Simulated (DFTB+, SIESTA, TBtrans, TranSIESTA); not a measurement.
## Green-function transport: azulenedithiolate between two C chains (relaxed at zero bias, lead layers held)

A study of how the conductance of azulenedithiolate between two C chains (relaxed at zero bias, lead layers held) changes with the level of theory. The current runs along the third cell vector; the first and last atoms are layers of the leads.

Main program and level: SIESTA 5.4.2, TranSIESTA 5.4.2, TBtrans 5.4.2, DFTB+ 25.1 with libNEGF and DFTB+ 25.1; PBE, numerical atomic orbitals (DZP), PseudoDojo norm-conserving files converted to PSML; other levels are named step by step, in the first sound run; inputs show where later runs differ.

## (1) Set-up

The cell holds 34 atoms: 26 C, 2 S and 6 H. Its edges and angles: a = 14.414 Å, b = 9.000 Å, c = 30.104 Å, α = 90.0°, β = 90.0°, γ = 90.0°. Regions: left electrode layer, 6 atoms (6 C); scattering region, 22 atoms (14 C, 2 S and 6 H); right electrode layer, 6 atoms (6 C). Vacuum lies along a and b. The structure's axis is c.

## (2) Relaxation with the leads held

Contact distances set the coupling to the leads, so they are relaxed before any transport step; the lead layers are held so that they stay copies of the electrode cell.

Input file RELAX.fdf:

```
SystemLabel RELAX
NumberOfAtoms 34
NumberOfSpecies 3
%block ChemicalSpeciesLabel
  1 6 C
  2 16 S
  3 1 H
%endblock ChemicalSpeciesLabel
LatticeConstant 1.0 Ang
%block LatticeVectors
  14.413538 0.000000 0.000000
  0.000000 9.000000 0.000000
  0.000000 0.000000 30.104262
%endblock LatticeVectors
AtomicCoordinatesFormat Ang
%block AtomicCoordinatesAndAtomicSpecies
  7.206769 4.500000 0.640000 1
  7.206769 4.500000 1.920000 1
  7.206769 4.500000 3.200000 1
  7.206769 4.500000 4.480000 1
  7.206769 4.500000 5.760000 1
  7.206769 4.500000 7.040000 1
  7.206769 4.500000 8.320000 1
  7.206769 4.500000 9.600000 1
  5.845547 4.500078 10.699807 2
  5.803367 4.500113 12.404639 1
  3.673785 4.500139 12.827529 3
  7.990522 4.500109 12.892116 3
  4.698132 4.500138 13.162564 1
  6.975897 4.500120 13.259500 1
  5.144448 4.500163 14.544263 1
  6.600818 4.500151 14.555439 1
  8.571098 4.500185 15.404746 3
  3.250000 4.500186 15.420080 3
  4.324518 4.500187 15.600779 1
  7.513415 4.500182 15.663694 1
  7.195659 4.500210 16.967025 1
  4.680169 4.500202 17.004563 1
  5.886517 4.500207 17.604369 1
  3.792778 4.500211 17.640948 3
  8.047909 4.500243 17.645375 3
  5.877792 4.500225 19.365701 2
  7.206769 4.500000 20.504262 1
  7.206769 4.500000 21.784262 1
  7.206769 4.500000 23.064262 1
  7.206769 4.500000 24.344262 1
  7.206769 4.500000 25.624262 1
  7.206769 4.500000 26.904262 1
  7.206769 4.500000 28.184262 1
  7.206769 4.500000 29.464262 1
%endblock AtomicCoordinatesAndAtomicSpecies
XC.Functional GGA
XC.Authors PBE
PAO.BasisSize DZP
PAO.EnergyShift 0.01 Ry
PAO.SplitNorm 0.15
Mesh.Cutoff 250 Ry
ElectronicTemperature 800 K
Spin non-polarized
MaxSCFIterations 100
SCF.MustConverge false
SCF.DM.Tolerance 0.0002
SCF.H.Tolerance 0.002 eV
SCF.Mixer.Method Pulay
SCF.Mixer.Weight 0.1
SCF.Mixer.History 10
WriteMullikenPop 1
%block kgrid.MonkhorstPack
  1 0 0 0.0
  0 1 0 0.0
  0 0 3 0.0
%endblock kgrid.MonkhorstPack
MD.TypeOfRun Broyden
MD.Steps 40
MD.MaxForceTol 0.05 eV/Ang
MD.MaxDispl 0.15 Ang
Geometry.Must.Converge false
WriteForces true
WriteMDXmol true
%block Geometry.Constraints
  atom [1 -- 6]
  atom [29 -- 34]
%endblock Geometry.Constraints
```

Command:

```bash
$ OMP_NUM_THREADS=1 mpirun -n 2 siesta RELAX.fdf > relax.out
```

Log:

```text
[set-up: chosen lines alone; mixer, timer, moment and ruler lines and repeats of a warning are left out throughout]
                           *  WELCOME TO SIESTA  *
reinit: Reading from file RELAX.fdf
reinit: System Label: RELAX
%block PAO.Basis                 # Define Basis set
# WARNING: This information might be incomplete!
C                     2                    # Species label, number of l-shells
 n=2   0   2                         # n, l, Nzeta
   4.484      3.048
   1.000      1.000
 n=2   1   2 P   1                   # n, l, Nzeta, Polarization, NzetaPol
   5.436      3.692
   1.000      1.000
S                     2                    # Species label, number of l-shells
 n=3   0   2                         # n, l, Nzeta
   4.449      3.085
   1.000      1.000
 n=3   1   2 P   1                   # n, l, Nzeta, Polarization, NzetaPol
   5.501      3.851
   1.000      1.000
H                     1                    # Species label, number of l-shells
 n=1   0   2 P   1                   # n, l, Nzeta, Polarization, NzetaPol
   5.233      3.529
   1.000      1.000
%endblock PAO.Basis
siesta: System type = chain
initatomlists: Number of atoms, orbitals, and projectors:     34   394   274
redata: Spin configuration                          = none
redata: Mesh Cutoff                                 =   250.0000 Ry
redata: Max. number of SCF Iter                     =      100
Total number of electrons:   122.000000
siesta: k-grid: Number of k-points = 2
  [ 1 -- 6 ]
  [ 29 -- 34 ]
                        Begin Broyden opt. move =      0
Attempting to read DM from file... Failed...
InitMesh: MESH = 144 x 90 x 288 = 3732480
InitMesh: Mesh cutoff (required, used) =   250.000   252.948 Ry
[...]
iscf     Eharris(eV)        E_KS(eV)     FreeEng(eV)     dDmax    Ef(eV) dHmax(eV)
   scf:    1    -4895.768952    -4905.298070    -4905.430283  1.933572 -5.740360 11.394773
   scf:    2    -4923.180365    -4917.943256    -4917.989313  0.280654 -5.542849  5.845318
   scf:    3    -4921.460043    -4919.825190    -4919.869582  0.041354 -5.398275  4.446491
   scf:    4    -4922.761680    -4921.933854    -4921.982194  0.075835 -4.887683  1.649014
   scf:    5    -4922.333937    -4922.184834    -4922.240509  0.032278 -4.603829  1.095134
   scf:    6    -4922.316355    -4922.262846    -4922.321144  0.011840 -4.530357  0.417284
   scf:    7    -4922.301382    -4922.286193    -4922.346739  0.007295 -4.456336  0.189752
   scf:    8    -4922.291336    -4922.289441    -4922.350211  0.001843 -4.446360  0.129461
   scf:    9    -4922.292620    -4922.291738    -4922.353043  0.002576 -4.440730  0.066297
   scf:   10    -4922.292226    -4922.292002    -4922.353331  0.000391 -4.441372  0.048828
   scf:   11    -4922.292515    -4922.292315    -4922.353738  0.001468 -4.444926  0.011834
   scf:   12    -4922.292138    -4922.292229    -4922.353780  0.000516 -4.445322  0.006734
[... 91 or more further cycles, with the geometry moves between them ...]
   scf:    3    -4924.430935    -4924.430965    -4924.483045  0.003931 -4.407863  0.006210
   scf:    4    -4924.430974    -4924.430970    -4924.483049  0.000040 -4.407800  0.002290
   scf:    5    -4924.430964    -4924.430967    -4924.483050  0.000024 -4.407757  0.000877
SCF Convergence by DM+H criterion
max |DM_out - DM_in|         :     0.0000238051
max |H_out - H_in|      (eV) :     0.0008771507
SCF cycle converged after 5 iterations
[...]
siesta: E_KS(eV) =            -4924.4310
[...]
Max    0.058791    constrained
[...]
Begin Broyden opt. move =     28
[...]
InitMesh: MESH = 144 x 90 x 288 = 3732480
InitMesh: Mesh cutoff (required, used) =   250.000   252.948 Ry
[...]
iscf     Eharris(eV)        E_KS(eV)     FreeEng(eV)     dDmax    Ef(eV) dHmax(eV)
   scf:    1    -4924.428716    -4924.432159    -4924.483849  0.001530 -4.407398  0.088785
   scf:    2    -4924.314364    -4924.394597    -4924.445499  0.007426 -4.404368  0.813241
   scf:    3    -4924.435211    -4924.432650    -4924.484265  0.006713 -4.407074  0.006254
   scf:    4    -4924.432633    -4924.432642    -4924.484269  0.000039 -4.407058  0.002937
   scf:    5    -4924.432608    -4924.432625    -4924.484270  0.000031 -4.407046  0.000894
SCF Convergence by DM+H criterion
max |DM_out - DM_in|         :     0.0000307783
max |H_out - H_in|      (eV) :     0.0008944013
SCF cycle converged after 5 iterations
[...]
siesta: E_KS(eV) =            -4924.4326
[...]
Max    0.051325    constrained
[...]
Begin Broyden opt. move =     29
[...]
InitMesh: MESH = 144 x 90 x 288 = 3732480
InitMesh: Mesh cutoff (required, used) =   250.000   252.948 Ry
[...]
iscf     Eharris(eV)        E_KS(eV)     FreeEng(eV)     dDmax    Ef(eV) dHmax(eV)
   scf:    1    -4924.431761    -4924.433310    -4924.484969  0.000864 -4.406450  0.032217
   scf:    2    -4924.407313    -4924.424982    -4924.476532  0.003106 -4.406514  0.331358
   scf:    3    -4924.433995    -4924.433402    -4924.485053  0.002803 -4.406504  0.004802
   scf:    4    -4924.433394    -4924.433398    -4924.485055  0.000047 -4.406571  0.001756
SCF Convergence by DM+H criterion
max |DM_out - DM_in|         :     0.0000474986
max |H_out - H_in|      (eV) :     0.0017560859
SCF cycle converged after 4 iterations
[...]
siesta: E_KS(eV) =            -4924.4334
[...]
Max    0.047914    constrained
[...]
outcoor: Relaxed atomic coordinates (Ang):
[...]
siesta: Final energy (eV):
siesta:  Band Struct. =   -1535.411480
siesta:       Kinetic =    3145.745088
siesta:       Hartree =    9423.085833
siesta:         Edftu =       0.000000
siesta:       Eso     =       0.000000
siesta:    Ext. field =       0.000000
siesta:         Exch. =   -1574.279195
siesta:         Corr. =    -145.153443
siesta:     Bulk bias =       0.000000
siesta:   Exch.-corr. =   -1719.432639
siesta:  Ion-electron =  -21666.346999
siesta:       Ion-ion =    5892.515317
siesta:       Ekinion =       0.000000
siesta: D3 dispersion =       0.000000
siesta:         Total =   -4924.433398
siesta:         Fermi =      -4.406571
[...]
WARNING: BASIS_ENTHALPY and BASIS_HARRIS_ENTHALPY files are deprecated. They will be removed in future releases.
[...]
Job completed
Job completed
```

Wall time 9.1 min (2 MPI ranks of Intel Xeon 6975P-C (Granite Rapids), shared host); peak memory 0.94 GiB.

Relaxation path (22 of 29):

```
step  energy less that of the first step (eV)
   1                                   0.0000
   2                                  -0.9063
   4                                  -1.5407
   5                                  -1.6348
   6                                  -1.7178
   8                                  -1.8468
   9                                  -1.8809
  10                                  -1.9216
  12                                  -1.9895
  13                                  -2.0303
  14                                  -2.0539
  16                                  -2.0809
  17                                  -2.0972
  18                                  -2.1081
  20                                  -2.1175
  21                                  -2.1215
  22                                  -2.1241
  24                                  -2.1305
  25                                  -2.1338
  26                                  -2.1359
  28                                  -2.1389
  29                                  -2.1405
```

The atoms that moved most (Å):

```
atom      dx     dy      dz  length
  C8  -0.406  0.000   0.028   0.406
 C27  -0.344  0.000  -0.043   0.347
  S9  -0.343  0.000  -0.026   0.344
 S26  -0.314  0.000   0.046   0.317
  C7  -0.189  0.000   0.041   0.193
 H12   0.153  0.000  -0.098   0.182
 C28  -0.163  0.000  -0.047   0.169
 C14   0.129  0.000  -0.088   0.156
```

Final coordinates:

```xyz
34
Lattice="14.4135 0.0000 0.0000 0.0000 9.0000 0.0000 0.0000 0.0000 30.1043" Properties=species:S:1:pos:R:3
C     7.2068    4.5000    0.6400
C     7.2068    4.5000    1.9200
C     7.2068    4.5000    3.2000
C     7.2068    4.5000    4.4800
C     7.2068    4.5000    5.7600
C     7.2068    4.5000    7.0400
C     7.0181    4.5000    8.3608
C     6.8012    4.5001    9.6278
S     5.5030    4.5000   10.6738
C     5.9220    4.5001   12.3706
H     3.7115    4.5001   12.8670
H     8.1438    4.5001   12.7942
C     4.7621    4.5001   13.2140
C     7.1049    4.5001   13.1716
C     5.1980    4.5002   14.5530
C     6.6955    4.5002   14.5416
H     8.6322    4.5002   15.4505
H     3.2467    4.5002   15.4403
C     4.3332    4.5002   15.6739
C     7.5441    4.5002   15.6818
C     7.2294    4.5002   17.0657
C     4.6590    4.5002   17.0333
C     5.9421    4.5002   17.6663
H     3.7937    4.5002   17.7332
H     8.0911    4.5002   17.7672
S     5.5641    4.5003   19.4119
C     6.8628    4.5000   20.4612
C     7.0438    4.5000   21.7376
C     7.2068    4.5000   23.0643
C     7.2068    4.5000   24.3443
C     7.2068    4.5000   25.6243
C     7.2068    4.5000   26.9043
C     7.2068    4.5000   28.1843
C     7.2068    4.5000   29.4643
```

Numbers from this step:

```yaml
free_energy: -4924.4851 eV
fermi_energy: -4.407 eV
orbitals: 394
largest_force_component_on_a_free_atom: 0.04791 eV/Å
geometry_steps: 30
```

The path lists 29 of the run's 30 geometries; the energy of the last one is missing from the table. From the first geometry to the last the energy changes by -2.14 eV.

## (3) The electrode

This step: PBE, numerical atomic orbitals (DZP), PseudoDojo norm-conserving files converted to PSML; periodic bulk run (SIESTA 5.4.2).

System of this step: principal layer of the lead. The cell holds 6 atoms: 6 C. Cell: a = 14.414 Å, b = 9.000 Å, c = 7.680 Å, α = 90.0°, β = 90.0°, γ = 90.0°. Vacuum lies along a and b. The structure's axis is c.

First the electrode alone: a periodic run of one principal layer, saved for the self-energies. Its Fermi level is the reference for all that follows.

Input file ELEC.fdf:

```
SystemLabel ELEC
NumberOfAtoms 6
NumberOfSpecies 3
%block ChemicalSpeciesLabel
  1 6 C
  2 16 S
  3 1 H
%endblock ChemicalSpeciesLabel
LatticeConstant 1.0 Ang
%block LatticeVectors
  14.413538 0.000000 0.000000
  0.000000 9.000000 0.000000
  0.000000 0.000000 7.680000
%endblock LatticeVectors
AtomicCoordinatesFormat Ang
%block AtomicCoordinatesAndAtomicSpecies
  7.206769 4.500000 0.640000 1
  7.206769 4.500000 1.920000 1
  7.206769 4.500000 3.200000 1
  7.206769 4.500000 4.480000 1
  7.206769 4.500000 5.760000 1
  7.206769 4.500000 7.040000 1
%endblock AtomicCoordinatesAndAtomicSpecies
XC.Functional GGA
XC.Authors PBE
PAO.BasisSize DZP
PAO.EnergyShift 0.01 Ry
PAO.SplitNorm 0.15
Mesh.Cutoff 250 Ry
ElectronicTemperature 300 K
Spin non-polarized
MaxSCFIterations 200
SCF.MustConverge true
SCF.DM.Tolerance 0.0001
SCF.H.Tolerance 0.001 eV
SCF.Mixer.Method Pulay
SCF.Mixer.Weight 0.1
SCF.Mixer.History 10
WriteMullikenPop 1
%block kgrid.MonkhorstPack
  1 0 0 0.0
  0 1 0 0.0
  0 0 40 0.0
%endblock kgrid.MonkhorstPack
Diag.ParallelOverK true
TS.HS.Save true
```

Command:

```bash
$ OMP_NUM_THREADS=1 mpirun -n 2 siesta ELEC.fdf > dzp.lead.out
```

Log:

```text
[set-up: chosen lines alone; mixer, timer, moment and ruler lines and repeats of a warning are left out throughout]
                           *  WELCOME TO SIESTA  *
reinit: Reading from file ELEC.fdf
reinit: System Label: ELEC
%block PAO.Basis                 # Define Basis set
# WARNING: This information might be incomplete!
C                     2                    # Species label, number of l-shells
 n=2   0   2                         # n, l, Nzeta
   4.484      3.048
   1.000      1.000
 n=2   1   2 P   1                   # n, l, Nzeta, Polarization, NzetaPol
   5.436      3.692
   1.000      1.000
S                     2                    # Species label, number of l-shells
 n=3   0   2                         # n, l, Nzeta
   4.449      3.085
   1.000      1.000
 n=3   1   2 P   1                   # n, l, Nzeta, Polarization, NzetaPol
   5.501      3.851
   1.000      1.000
H                     1                    # Species label, number of l-shells
 n=1   0   2 P   1                   # n, l, Nzeta, Polarization, NzetaPol
   5.233      3.529
   1.000      1.000
%endblock PAO.Basis
siesta: System type = chain
initatomlists: Number of atoms, orbitals, and projectors:      6    78    48
redata: Spin configuration                          = none
redata: Mesh Cutoff                                 =   250.0000 Ry
redata: Max. number of SCF Iter                     =      200
Total number of electrons:    24.000000
siesta: k-grid: Number of k-points = 21
Attempting to read DM from file... Failed...
InitMesh: MESH = 144 x 90 x 80 = 1036800
InitMesh: Mesh cutoff (required, used) =   250.000   275.858 Ry
[...]
iscf     Eharris(eV)        E_KS(eV)     FreeEng(eV)     dDmax    Ef(eV) dHmax(eV)
   scf:    1     -981.217887     -973.692770     -973.696456  1.930711 -6.344986  3.847033
   scf:    2     -973.997894     -973.847388     -973.851073  0.010753 -6.100063  3.269547
   scf:    3     -974.534958     -974.262692     -974.266372  0.067541 -4.750155  0.082718
   scf:    4     -974.116636     -974.200726     -974.204409  0.031254 -5.409909  1.291909
   scf:    5     -974.304332     -974.263118     -974.266799  0.028310 -4.827282  0.020302
mix: Pulay -- inversion failed, > SVD [rank/size] 2 / 4
   scf:    6     -974.263139     -974.263131     -974.266812  0.000471 -4.817615  0.000458
   scf:    7     -974.263131     -974.263131     -974.266812  0.000014 -4.817659  0.000468
SCF Convergence by DM+H criterion
max |DM_out - DM_in|         :     0.0000138877
max |H_out - H_in|      (eV) :     0.0004682515
SCF cycle converged after 7 iterations
[...]
siesta: E_KS(eV) =             -974.2631
[...]
Max    0.004767    constrained
[...]
siesta: Final energy (eV):
siesta:  Band Struct. =    -314.184349
siesta:       Kinetic =     656.701463
siesta:       Hartree =    1607.425420
siesta:         Edftu =       0.000000
siesta:       Eso     =       0.000000
siesta:    Ext. field =       0.000000
siesta:         Exch. =    -314.770088
siesta:         Corr. =     -28.551768
siesta:     Bulk bias =       0.000000
siesta:   Exch.-corr. =    -343.321856
siesta:  Ion-electron =   -3812.178952
siesta:       Ion-ion =     917.110794
siesta:       Ekinion =       0.000000
siesta: D3 dispersion =       0.000000
siesta:         Total =    -974.263131
siesta:         Fermi =      -4.817659
[...]
WARNING: BASIS_ENTHALPY and BASIS_HARRIS_ENTHALPY files are deprecated. They will be removed in future releases.
[...]
Mulliken Atomic Populations:
Atom #   charge [q] valence [e]  Species
     1     0.000025    3.999975  C
     2    -0.000049    4.000049  C
     3     0.000025    3.999975  C
     4     0.000025    3.999975  C
     5    -0.000049    4.000049  C
     6     0.000025    3.999975  C
--------------------
 Total    -0.000000
[...]
Job completed
Job completed
```

Run time: 6.3 s. Hardware: 2 MPI ranks; peak memory 0.45 GiB.

Numbers from this step:

```
free energy                                    : -974.2668 eV
Fermi energy                                   : -4.818 eV
orbitals                                       : 78
largest coupling past the next principal layer : 0 eV
```

SIESTA lists orbital radii in bohr. The longest on the lead's atoms, 5.44 bohr, is 2.88 Å, so two such orbitals overlap up to 5.75 Å; the nearest atoms of layers two apart are 8.96 Å apart. The projectors of the pseudopotentials let the Hamiltonian reach a little farther than the overlap.

A principal layer may touch only the next one. The stored Hamiltonian has no element past the next layer.

(Continued in part 2 of 5.)

[Logs are printed without paths, hosts, clocks, repeated set-up lines and the standing remarks that a program may print on its own settings, such as how far it seeks lower states.]

[Hosts, paths, dates, database ids (printed as entryN), source tags and the programs' standing remarks are cut or masked in the printed files.]

[The hand estimate by Mott's formula is printed only where it lies within 25 % of the full integral.]
